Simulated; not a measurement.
# ZrAgPd in the AlB2 type: lattice stability ahead of a resistivity run

The plan: relax ZrAgPd in the AlB2 type, check its phonons, and, if the lattice is stable, compute its Eliashberg function and ρ(T).

Method: DFT PBE, scalar-relativistic, plane waves, PAW; PAW set soft_1.

The structure was built from a prototype and need not be the compound's stable phase.

### Step 1. The starting structure

Symmetry: P-6m2, No. 187, hexagonal system. The conventional cell has a = 3.927 Å, b = 3.927 Å, c = 4.123 Å, α = 90.00°, β = 90.00°, γ = 120.00°. Zr has 6 Pd at 3.06 Å and 6 Ag at 3.06 Å nearest. Ag has 3 Pd at 2.27 Å and 6 Zr at 3.06 Å nearest. Pd has 3 Ag at 2.27 Å and 6 Zr at 3.06 Å nearest. Farther neighbours are not listed.

### Step 2. Rough relaxation

The start is far from rest, so a relaxation with loose thresholds does the first part.

input.yaml

```yaml
crystal:
  lattice:
    - [3.92692, 0.0, 0.0]
    - [-1.96346, 3.40081, 0.0]
    - [0.0, 0.0, 4.12327]
  atoms:
    - { symbol: Zr, position: [0.0, 0.0, 0.0] }
    - { symbol: Ag, position: [0.33333333, 0.66666667, 0.5] }
    - { symbol: Pd, position: [0.66666667, 0.33333333, 0.5] }
kpoints:
  mp_grid: { grid: [6, 6, 6] }
hamiltonian:
  xc: pbe
  pseudopotentials: { kind: paw, paw: { folder: soft_1 } }
scf:
  occupations: { method: gaussian, width: 0.1 }
output:
  forces: true
  stress: true
  eigenvalues: true
relax:
  adjacent_minimum: "off"
  f_tol: 0.05
  max_steps: 80
  cell: { stress_tol: 0.5 }
```

On the command line:

```console
> dft run input.yaml --threads 4 --pin off --max-ram 12288MiB --backend cpu --events-out ev --progress --plain --runs-dir out
```

Numbers of over 12 decimals in the logs are rounded to 6 here.

What it wrote:

```text
The last accepted step is kept in <dir> (removed where the run ends without a failure and the disk answers)
Engine: dft, x86_64-unknown-linux-gnu
Pseudopotentials: kind: paw
Pseudopotential: Zr, paw, valence charge 12, recommended cutoff 420 eV (normal), soft_1/Zr.paw
Pseudopotential: Ag, paw, valence charge 19, recommended cutoff 420 eV (normal), soft_1/Ag.paw
Pseudopotential: Pd, paw, valence charge 18, recommended cutoff 420 eV (normal), soft_1/Pd.paw
Functional definition: PBE
  parameter kappa = 0.804
  parameter beta = 0.066725
  exchange = pbe_x(kappa = kappa, mu = beta*pi^2/3)
  correlation = pbe_c(beta = beta)
Crystal: 3 atoms, lattice volume = 55.065 Å³
Basis set: ecut = 420 eV, 1105 PW (Γ), exchange–correlation on 54×54×60 points (8 copies of the dense FFT grid, shifted against one another)
Bands: 30, of which v1, the nominal top of the filled ones, is band 25 counted from 1 (24 counted from 0)
Symmetry: 12 space group operations
Space group: P-6m2 (ITA 187), of the structure as read, at distance tolerance 3.8e-5 Å
k-points: 28 of 216 (time reversal used)
Non-local potential: Zr, projectors of the file, l = 0: 3, l = 1: 2, l = 2: 2, l = 3: 1
Non-local potential: Ag, projectors of the file, l = 0: 3, l = 1: 2, l = 2: 2, l = 3: 1
Non-local potential: Pd, projectors of the file, l = 0: 2, l = 1: 2, l = 2: 2, l = 3: 1
PAW form: soft (Blöchl's): semilocal exchange-correlation on the pseudo side does not see the compensation charge
PAW one-centre angular grid: Zr, 590 points (default); XC on 64 Gauss nodes
PAW one-centre angular grid: Ag, 590 points (default); XC on 64 Gauss nodes
PAW one-centre angular grid: Pd, 590 points (default); XC on 64 Gauss nodes
Initial density: superposition of atomic densities (chi_scale 0.1, normalization cell, long waves kept (reshape's long-wave potential 0.00 eV rms))
Initial wavefunctions: pseudopotential atomic-orbital guess
Functional: x = pbe(κ = 0.804, μ = 0.219515), c = pbe(β = 0.066725)
SCF iter   1: F=—  HF=-18760.572248 eV  |F-HF|=—  |Δ(HF+E_count)|=         —  Δρ=4.41e-1  dr2=2.22e2  ethr=3.10e-3  ⟨swp⟩=4.6  Hψ=2838  notcnv=0
preconditioner: auto → Kerker (q_TF=auto, 2.676 Å⁻¹)  [metal: Δε(μ)=0.063 eV  Ē_g=5.477 eV  σ=0.100 eV  W_gap=0.34  n_scr=20 (ndim 8)  ℏωp=25.0 eV  f_vac=0.000  D(μ)=5.10/eV (n_scr^D=70)]
SCF iter   2: F=—  HF=-18748.953217 eV  |F-HF|=—  |Δ(HF+E_count)|=    1.16e1  Δρ=1.97e-1  dr2=4.76e1  ethr=3.10e-3  ⟨swp⟩=3.0  Hψ=1965  notcnv=0  defer=10
preconditioner: auto → Resta (q_TF=auto, 2.676 Å⁻¹)  ε∞=21.9  [insulator: Δε(μ)=0.152 eV  Ē_g=5.469 eV  σ=0.100 eV  W_gap=0.53  n_scr=20 (ndim 8)  ℏωp=25.0 eV  f_vac=0.000  D(μ)=4.41/eV (n_scr^D=58)  ε∞_Penn≈21.9]
SCF iter   3: F=—  HF=-18745.579044 eV  |F-HF|=—  |Δ(HF+E_count)|=    3.37e0  Δρ=4.69e-2  dr2=2.70e0  ethr=3.10e-3  ⟨swp⟩=2.8  Hψ=1539  notcnv=0  defer=9
SCF iter   4: F=—  HF=-18745.262129 eV  |F-HF|=—  |Δ(HF+E_count)|=   3.17e-1  Δρ=2.16e-2  dr2=6.32e-1  ethr=3.10e-3  ⟨swp⟩=2.1  Hψ=1182  notcnv=0  defer=12
SCF iter   5: F=—  HF=-18745.187182 eV  |F-HF|=—  |Δ(HF+E_count)|=   7.49e-2  Δρ=9.39e-3  dr2=1.20e-1  ethr=1.29e-3  ⟨swp⟩=2.0  Hψ=981  notcnv=0  defer=12
SCF iter   6: F=—  HF=-18745.166922 eV  |F-HF|=—  |Δ(HF+E_count)|=   2.03e-2  Δρ=2.62e-3  dr2=7.07e-3  ethr=2.44e-4  ⟨swp⟩=2.0  Hψ=1043  notcnv=0  defer=12
SCF iter   7: F=—  HF=-18745.166137 eV  |F-HF|=—  |Δ(HF+E_count)|=   7.85e-4  Δρ=8.89e-4  dr2=6.20e-4  ethr=1.44e-5  ⟨swp⟩=1.8  Hψ=1132  notcnv=0  defer=12
SCF iter   8: F=—  HF=-18745.166016 eV  |F-HF|=—  |Δ(HF+E_count)|=   1.20e-4  Δρ=2.03e-4  dr2=2.67e-5  ethr=1.27e-6  ⟨swp⟩=2.3  Hψ=1307  notcnv=0  defer=12
SCF iter   9: F=—  HF=-18745.165982 eV  |F-HF|=—  |Δ(HF+E_count)|=   3.47e-5  Δρ=5.12e-5  dr2=3.59e-6  ethr=5.46e-8  ⟨swp⟩=2.0  Hψ=1289  notcnv=0  defer=12
SCF iter  10: F=—  HF=-18745.165981 eV  |F-HF|=—  |Δ(HF+E_count)|=   5.34e-7  Δρ=1.11e-5  dr2=1.39e-7  ethr=7.33e-9  ⟨swp⟩=1.8  Hψ=893  notcnv=0  defer=12
SCF iter  11: F=-18745.165981 eV  HF=-18745.165981 eV  |F-HF|=1.34e-9  |Δ(HF+E_count)|=   1.62e-8  Δρ=1.93e-6  dr2=2.87e-9  ethr=2.04e-10  ⟨swp⟩=6.9  Hψ=2997  notcnv=0
the search or the solves at the SCF's close seem to have found levels that the self-consistency loop had missed (the run counts 1). By its estimate they hold under 1e-12 electrons; where the run keeps them, the occupations were computed again with them
SCF 1 converged in 11 iterations: F = -18745.165981 eV  dr2 = 2.87e-9
  greatest PAW one-centre occupation: 1.002 electrons in one spin orbital (limit 2), on the Ag atom at site 1 (counted from 0), in its partial waves of l = 0
relax step   1: F+E_penalty+E_count = -18745.16598110 eV  Δ(F+E_penalty+E_count) = +0.000e0 eV  max|allowed force component| = 2.313e-16 eV/Å  Δτ_max = 0.0000 Å  P = +29.601 GPa  Ω = 55.065 Å³  (11 SCF iters, dr2 threshold 1.00e-7 eV, accepted)
Crystal: 3 atoms, lattice volume = 59.672 Å³
Basis set: ecut = 420 eV, 1177 PW (Γ), exchange–correlation on 54×54×60 points (8 copies of the dense FFT grid, shifted against one another)
Initial density: handed on by an earlier stage of this run
Initial wavefunctions: those handed on with the density
iter 1 solved again at ethr=1.01e-3 eV; its pass at ethr=3.10e-3 eV (dr2=4.95e-1 eV) is discarded
SCF iter   1: F=—  HF=-18746.451544 eV  |F-HF|=—  |Δ(HF+E_count)|=         —  Δρ=1.82e-2  dr2=4.98e-1  ethr=1.01e-3  ⟨swp⟩=1.0  Hψ=4460  notcnv=0
preconditioner: auto → Kerker (q_TF=auto, 2.640 Å⁻¹)  [metal: Δε(μ)=0.069 eV  Ē_g=6.190 eV  σ=0.100 eV  W_gap=0.35  n_scr=20 (ndim 8)  ℏωp=24.0 eV  f_vac=0.000  D(μ)=3.10/eV (n_scr^D=26)]
SCF iter   2: F=—  HF=-18746.394268 eV  |F-HF|=—  |Δ(HF+E_count)|=   5.73e-2  Δρ=9.18e-3  dr2=1.44e-1  ethr=1.01e-3  ⟨swp⟩=1.8  Hψ=879  notcnv=0
SCF iter   3: F=—  HF=-18746.368323 eV  |F-HF|=—  |Δ(HF+E_count)|=   2.59e-2  Δρ=1.70e-3  dr2=5.00e-3  ethr=2.94e-4  ⟨swp⟩=1.6  Hψ=954  notcnv=0  defer=1
SCF iter   4: F=—  HF=-18746.367528 eV  |F-HF|=—  |Δ(HF+E_count)|=   7.95e-4  Δρ=6.12e-4  dr2=1.98e-4  ethr=1.02e-5  ⟨swp⟩=1.5  Hψ=1073  notcnv=0  defer=1
SCF iter   5: F=—  HF=-18746.367494 eV  |F-HF|=—  |Δ(HF+E_count)|=   3.32e-5  Δρ=1.63e-4  dr2=2.51e-5  ethr=4.05e-7  ⟨swp⟩=2.0  Hψ=1184  notcnv=0  defer=1
SCF iter   6: F=—  HF=-18746.367493 eV  |F-HF|=—  |Δ(HF+E_count)|=   1.78e-6  Δρ=5.29e-5  dr2=1.73e-6  ethr=5.12e-8  ⟨swp⟩=2.1  Hψ=1155  notcnv=0  defer=1
SCF iter   7: F=—  HF=-18746.367493 eV  |F-HF|=—  |Δ(HF+E_count)|=   1.44e-7  Δρ=2.06e-5  dr2=4.06e-7  ethr=6.12e-10  ⟨swp⟩=5.8  Hψ=3366  notcnv=0
[...]
relax step   5: F+E_penalty+E_count = -18747.75265852 eV  Δ(F+E_penalty+E_count) = -3.159e-1 eV  max|allowed force component| = 4.934e-17 eV/Å  Δτ_max = 0.0000 Å  P = +0.534 GPa  Ω = 58.045 Å³  energy of the carried Pulay correction = -1.579e-3 eV  (6 SCF iters, dr2 threshold 3.00e-7 eV, accepted)
relax step   6: F+E_penalty+E_count = -18748.02221808 eV  Δ(F+E_penalty+E_count) = -2.696e-1 eV  max|allowed force component| = 4.318e-17 eV/Å  Δτ_max = 0.0000 Å  P = +0.708 GPa  Ω = 56.391 Å³  energy of the carried Pulay correction = -1.039e-3 eV  (7 SCF iters, dr2 threshold 3.00e-7 eV, accepted)
relax step   7: F+E_penalty+E_count = -18748.20886314 eV  Δ(F+E_penalty+E_count) = -1.866e-1 eV  max|allowed force component| = 1.095e-16 eV/Å  Δτ_max = 0.0000 Å  P = +1.528 GPa  Ω = 54.665 Å³  energy of the carried Pulay correction = -4.483e-4 eV  (7 SCF iters, dr2 threshold 3.00e-7 eV, accepted)
relax step   8: F+E_penalty+E_count = -18748.24810876 eV  Δ(F+E_penalty+E_count) = -3.925e-2 eV  max|allowed force component| = 3.855e-17 eV/Å  Δτ_max = 0.0000 Å  P = -4.594 GPa  Ω = 55.866 Å³  energy of the carried Pulay correction = -1.029e-3 eV  (6 SCF iters, dr2 threshold 3.00e-7 eV, accepted)
relax step   9: F+E_penalty+E_count = -18748.25715133 eV  Δ(F+E_penalty+E_count) = -9.043e-3 eV  max|allowed force component| = 7.999e-18 eV/Å  Δτ_max = 0.0000 Å  P = +3.244 GPa  Ω = 52.816 Å³  energy of the carried Pulay correction = +2.072e-4 eV  (7 SCF iters, dr2 threshold 3.00e-7 eV, accepted)
relax step  10: F+E_penalty+E_count = -18748.27572044 eV  Δ(F+E_penalty+E_count) = -1.857e-2 eV  max|allowed force component| = 1.850e-17 eV/Å  Δτ_max = 0.0000 Å  P = +0.091 GPa  Ω = 54.142 Å³  energy of the carried Pulay correction = -3.208e-4 eV  (7 SCF iters, dr2 threshold 3.00e-7 eV, accepted)
relax step  11: F+E_penalty+E_count = -18748.32544191 eV  Δ(F+E_penalty+E_count) = -4.972e-2 eV  max|allowed force component| = 1.542e-17 eV/Å  Δτ_max = 0.0000 Å  P = +1.724 GPa  Ω = 54.142 Å³  stress off target by 2.44e0 GPa  SCF on the basis re-selected at this cell (its energy is not comparable with the rows above)  (6 SCF iters)
relax step  12: F+E_penalty+E_count = -18748.33155028 eV  Δ(F+E_penalty+E_count) = -6.108e-3 eV  max|allowed force component| = 3.392e-17 eV/Å  Δτ_max = 0.0000 Å  P = +0.385 GPa  Ω = 54.612 Å³  energy of the carried Pulay correction = -1.849e-4 eV  (6 SCF iters, dr2 threshold 3.00e-7 eV, accepted)
relax step  13: F+E_penalty+E_count = -18748.33213637 eV  Δ(F+E_penalty+E_count) = -5.861e-4 eV  max|allowed force component| = 2.621e-17 eV/Å  Δτ_max = 0.0000 Å  P = +0.011 GPa  Ω = 54.732 Å³  energy of the carried Pulay correction = -2.420e-4 eV  (6 SCF iters, dr2 threshold 3.00e-7 eV, accepted)
iter 1 solved again at ethr=1.31e-8 eV; its pass at ethr=3.10e-3 eV (dr2=6.44e-6 eV) is discarded
SCF iter   1: F=—  HF=-18748.332311 eV  |F-HF|=—  |Δ(HF+E_count)|=         —  Δρ=1.04e-4  dr2=1.89e-7  ethr=1.31e-8  ⟨swp⟩=3.6  Hψ=5333  notcnv=0
preconditioner: auto → Kerker (q_TF=auto, 2.678 Å⁻¹)  [metal: Δε(μ)=0.044 eV  Ē_g=10.862 eV  σ=0.100 eV  W_gap=0.24  n_scr=20 (ndim 8)  ℏωp=27.9 eV  f_vac=0.000  D(μ)=3.51/eV (n_scr^D=32)]
SCF iter   2: F=—  HF=-18748.332345 eV  |F-HF|=—  |Δ(HF+E_count)|=   3.41e-5  Δρ=5.28e-5  dr2=4.88e-8  ethr=3.85e-10  ⟨swp⟩=2.1  Hψ=1328  notcnv=0
iter 3 did not close the SCF: its close was put off for the readings that it lacked (scf_convergence_deferred on its scf_iter line)
SCF iter   3: F=-18748.332350 eV  HF=-18748.332350 eV  |F-HF|=2.80e-8  |Δ(HF+E_count)|=   4.72e-6  Δρ=4.40e-6  dr2=7.24e-10  ethr=9.95e-11  ⟨swp⟩=2.0  Hψ=1101  notcnv=0
iter 4 did not close the SCF: its close was put off for the readings that it lacked (scf_convergence_deferred on its scf_iter line)
SCF iter   4: F=-18748.332350 eV  HF=-18748.332350 eV  |F-HF|=1.67e-10  |Δ(HF+E_count)|=   2.80e-8  Δρ=4.81e-7  dr2=4.51e-11  ethr=1.48e-12  ⟨swp⟩=2.1  Hψ=1377  notcnv=0
iter 5 did not close the SCF: its close was put off for the readings that it lacked (scf_convergence_deferred on its scf_iter line)
SCF iter   5: F=-18748.332350 eV  HF=-18748.332350 eV  |F-HF|=7.28e-12  |Δ(HF+E_count)|=  1.82e-10  Δρ=6.96e-8  dr2=2.25e-12  ethr=1.00e-12  ⟨swp⟩=1.0  Hψ=840  notcnv=0
iter 6 did not close the SCF: its close was put off for the readings that it lacked (scf_convergence_deferred on its scf_iter line)
SCF iter   6: F=-18748.332350 eV  HF=-18748.332350 eV  |F-HF|=3.64e-12  |Δ(HF+E_count)|=  7.28e-12  Δρ=2.50e-8  dr2=3.51e-13  ethr=1.00e-12  ⟨swp⟩=1.0  Hψ=840  notcnv=0
SCF iter   7: F=-18748.332350 eV  HF=-18748.332350 eV  |F-HF|=3.64e-12  |Δ(HF+E_count)|=  3.64e-12  Δρ=6.46e-9  dr2=2.92e-14  ethr=1.00e-12  ⟨swp⟩=1.0  Hψ=1793  notcnv=0
SCF 14 converged in 7 iterations: F = -18748.332350 eV  dr2 = 2.92e-14
relax step  14: F+E_penalty+E_count = -18748.33234990 eV  Δ(F+E_penalty+E_count) = -2.135e-4 eV  max|allowed force component| = 2.930e-17 eV/Å  Δτ_max = 0.0000 Å  P = +0.007 GPa  Ω = 54.732 Å³  stress off target by 8.18e-3 GPa  SCF on the basis re-selected at this cell (its energy is not comparable with the rows above)  (7 SCF iters)
basis re-selected at this cell: Δ(F+E_penalty+E_count) = -2.135e-4 eV, ΔP = -0.004 GPa vs the last step (what re-selecting the basis moved, of the pressure what is left beyond the Pulay correction that the steps carried, after the strain that the cell walked since its last selection, with what the two solves' SCF thresholds leave and, on support functions, any second-order correction that the steps lacked; it is no m [...]
SCF converged after 7 iterations
Free energy (F): -18748.332350 eV
Harris-Foulkes:  -18748.332350 eV  (|F-HF|=3.64e-12)
Internal energy: -18748.314806 eV  (E = F + TS)
E sigma→0 (E₀):  -18748.323578 eV
Entropy (-TS):   -0.017544 eV (-5.848 meV/atom)
Fermi energy:    16.730071 eV
--- Per-component energies (eV) ---
  E_band       = -515.621182
  E_kinetic    = 1231.709780
  E_local      = -5095.156383  (includes V_loc(G=0)·N_el)
  E_nonlocal   = 474.595769
  E_hartree    = 2226.544749
  E_xc         = -453.362505
  E_vxc        = -560.775890  (∫ρ·V_xc dr)
  E_paw        = -10728.550973  (= ΣΔE_a)
  E_vpaw       = -1019.084502  (= ΣTr[D̂ρ^β])
  E_aug_tail   = 0.000554  (compensation charges beyond the density's cutoff)
  E_ewald      = -6404.095796
  E_smearing   = -0.017544  (= −TS)
  E_closure    = -0.000000  (closes the sum)
  Σ components = -18748.332350   (vs F -18748.332350, Δ=0.00e0)
--- Forces (eV/Å), atoms counted from 1 ---
  atom   1  Zr     0.00000000     0.00000000    -0.00000000
  atom   2  Ag    -0.00000000    -0.00000000    -0.00000000
  atom   3  Pd     0.00000000    -0.00000000     0.00000000
  max |Σ_I F_I| component: 3.93e-17 eV/Å
--- Stress (GPa, compression-positive) ---
        0.008182       0.000000       0.000000
       -0.000000       0.008182       0.000000
        0.000000       0.000000       0.003556
  P = ⅓ Tr σ = 0.0066 GPa (0.066 kbar)
--- Band table (eV; the first three rows and the last of 28) ---
  k-point 0: bands = [... 21 lower, 14.9837, 14.9837, 15.6944, 16.0441, 16.0441, 20.6664, 20.6664, 21.9595, ... 1 higher]
  k-point 1: bands = [... 21 lower, 14.4875, 14.4875, 16.7159, 16.9814, 16.9814, 19.4715, 19.4715, 22.1443, ... 1 higher]
  k-point 2: bands = [... 21 lower, 13.9097, 14.7779, 18.2545, 18.2545, 18.5816, 18.6222, 18.6222, 22.6559, ... 1 higher]
  k-point 27: bands = [... 21 lower, 15.0840, 15.5483, 16.9275, 17.0156, 17.2857, 19.0118, 20.5773, 21.5004, ... 1 higher]
--- Relaxed structure (12 steps of the walk, 12 accepted, 2 SCFs on fresh bases) ---
  F+E_penalty+E_count = -18748.33234990 eV   max|allowed force component| = 2.930e-17 eV/Å   (the final SCF, on the basis selected at the relaxed cell)
  cell:  # Å, volume = 54.7318 Å³
    - [4.675552, 0, 0]
    - [-2.337776, 4.049147, -6.810228487416118e-18]
    - [0, -8.25697424505271e-18, 2.890971]
  atoms:
    - { symbol: Zr, position: [0, 0, 0] }
    - { symbol: Ag, position: [0.333333, 0.666667, 0.500000] }
    - { symbol: Pd, position: [0.666667, 0.333333, 0.500000] }
```

The job ended after 26 s (4 threads of Intel Xeon Platinum 8375C at 2.90GHz (Ice Lake), shared host; peak memory 0.48 GiB).

The steps of the relaxation:

```csv
step,energy less that of the first step (eV),largest force component (eV/Å),pressure (GPa),volume (Å³)
1,0.0000,0.0000,29.60,55.07
2,-1.2015,0.0000,9.42,59.67
3,-1.8342,0.0000,3.72,60.06
4,-2.2708,0.0000,1.33,59.35
5,-2.5867,0.0000,0.53,58.04
6,-2.8562,0.0000,0.71,56.39
7,-3.0429,0.0000,1.53,54.66
8,-3.0821,0.0000,-4.59,55.87
9,-3.0912,0.0000,3.24,52.82
10,-3.1097,0.0000,0.09,54.14
11*,-3.1595,0.0000,1.72,54.14
12,-3.1656,0.0000,0.38,54.61
13,-3.1662,0.0000,0.01,54.73
14*,-3.1664,0.0000,0.01,54.73
```

Relaxation steps marked * repeat the geometry before them on a plane-wave basis chosen anew for their cell, so energy and pressure can jump there.

The run keeps the 12 symmetry operations that it works with, so distortions that break them were not tested.

```csv
cell as run,before,after,change
a (Å),3.927,4.676,+19.1 %
b (Å),3.927,4.676,+19.1 %
c (Å),4.123,2.891,-29.9 %
volume (Å³/atom),18.36,18.24,-0.6 %
```

Final coordinates:

```
Zr Ag Pd
1.0
     4.67555    0.00000    0.00000
    -2.33778    4.04915    0.00000
     0.00000    0.00000    2.89097
Zr Ag Pd
1 1 1
Direct
  0.00000 0.00000 0.00000
  0.33333 0.66667 0.50000
  0.66667 0.33333 0.50000
```

Numbers from this step:

| Property | Result |
| --- | --- |
| pressure | 0.006640 GPa |
| volume per atom | 18.24 Å³/atom |
| metallic on mesh | yes |
| gap on the k-mesh | 0 eV |

The largest force is now zero by symmetry and the largest stress component 0.0082 GPa.

### Step 3. Relaxing cell and atoms

The structure is brought to rest under this functional.

input.yaml, the sections that differ from step 2:

```yaml
crystal:
  lattice:
    - [4.6755520672, 0.0, 0.0]
    - [-2.3377760336, 4.0491468669, 0.0]
    - [0.0, 0.0, 2.8909705042]
  atoms:
    - { symbol: Zr, position: [0.0, 0.0, 0.0] }
    - { symbol: Ag, position: [0.3333333333, 0.6666666667, 0.5] }
    - { symbol: Pd, position: [0.6666666667, 0.3333333333, 0.5] }
kpoints:
  mp_grid: { grid: [9, 9, 10] }
relax:
  adjacent_minimum: "off"
  f_tol: 0.005
  max_steps: 80
  cell: { stress_tol: 0.05 }
# hamiltonian, scf, output: as in step 2
```

What it wrote:

```text
[the first part of the log is left out]
  E_vxc        = -560.875583  (∫ρ·V_xc dr)
  E_paw        = -10728.661443  (= ΣΔE_a)
  E_vpaw       = -1019.282312  (= ΣTr[D̂ρ^β])
  E_aug_tail   = 0.000564  (compensation charges beyond the density's cutoff)
  E_ewald      = -6407.516494
  E_smearing   = -0.011751  (= −TS)
  E_closure    = 0.000000  (closes the sum)
  Σ components = -18748.368103   (vs F -18748.368103, Δ=0.00e0)
[...]
--- Stress (GPa, compression-positive) ---
       -0.003273       0.000000       0.000000
        0.000000      -0.003273      -0.000000
        0.000000      -0.000000       0.029391
  P = ⅓ Tr σ = 0.0076 GPa (0.076 kbar)
--- Band table (eV; the first three rows and the last of 72) ---
[...]
--- Relaxed structure (4 steps of the walk, 4 accepted, 1 SCFs on fresh bases) ---
[...]
cell:  # Å, volume = 54.6384 Å³
    - [4.669204, -3.523877487985834e-19, 0]
    - [-2.334602, 4.043649, 0]
    - [0, 0, 2.893885]
  atoms:
    - { symbol: Zr, position: [0, 0, 0] }
    - { symbol: Ag, position: [0.333333, 0.666667, 0.500000] }
    - { symbol: Pd, position: [0.666667, 0.333333, 0.500000] }
```

The job ended after 19 s (4 threads; peak memory 0.56 GiB; 72 s of CPU time).

Relaxation path:

```csv
step,energy less that of the first step (eV),largest force component (eV/Å),pressure (GPa),volume (Å³)
1,0.0000,0.0000,-0.25,54.73
2,-0.0001,0.0000,0.33,54.51
3,-0.0002,0.0000,-0.05,54.67
4,-0.0002,0.0000,0.01,54.64
5,-0.0002,0.0000,0.01,54.64
```

The log counts 1 steps on a newly chosen plane-wave basis, not all of them marked here; energy and pressure can jump at such steps.

```csv
"conventional cell, symmetrised",before,after,change
a (Å),4.676,4.669,-0.1 %
b (Å),4.676,4.669,-0.1 %
c (Å),2.891,2.894,+0.1 %
volume (Å³/atom),18.24,18.21,-0.2 %
```

Final coordinates:

```cif
data_structure
_symmetry_space_group_name_H-M 'P 1'
_symmetry_Int_Tables_number 1
_cell_length_a 4.6692
_cell_length_b 4.6692
_cell_length_c 2.8939
_cell_angle_alpha 90.000
_cell_angle_beta 90.000
_cell_angle_gamma 120.000
_cell_volume 54.64
loop_
_atom_site_label
_atom_site_type_symbol
_atom_site_fract_x
_atom_site_fract_y
_atom_site_fract_z
_atom_site_occupancy
Zr1 Zr 0.00000 0.00000 0.00000 1
Ag2 Ag 0.33333 0.66667 0.50000 1
Pd3 Pd 0.66667 0.33333 0.50000 1
```

Numbers from this step:

| Quantity | Value |
| --- | --- |
| pressure | 0.007615 GPa |
| volume per atom | 18.21 Å³/atom |

The largest force is now zero by symmetry and the largest stress component 0.029 GPa.

[end of part 1 of 3]

[Logs are printed without paths, hosts, clocks, repeated set-up lines and the standing remarks that a program may print on its own settings, such as how far it seeks lower states.]

[Hosts, paths, dates, database ids (printed as entryN), source tags and the programs' standing remarks are cut or masked in the printed files.]
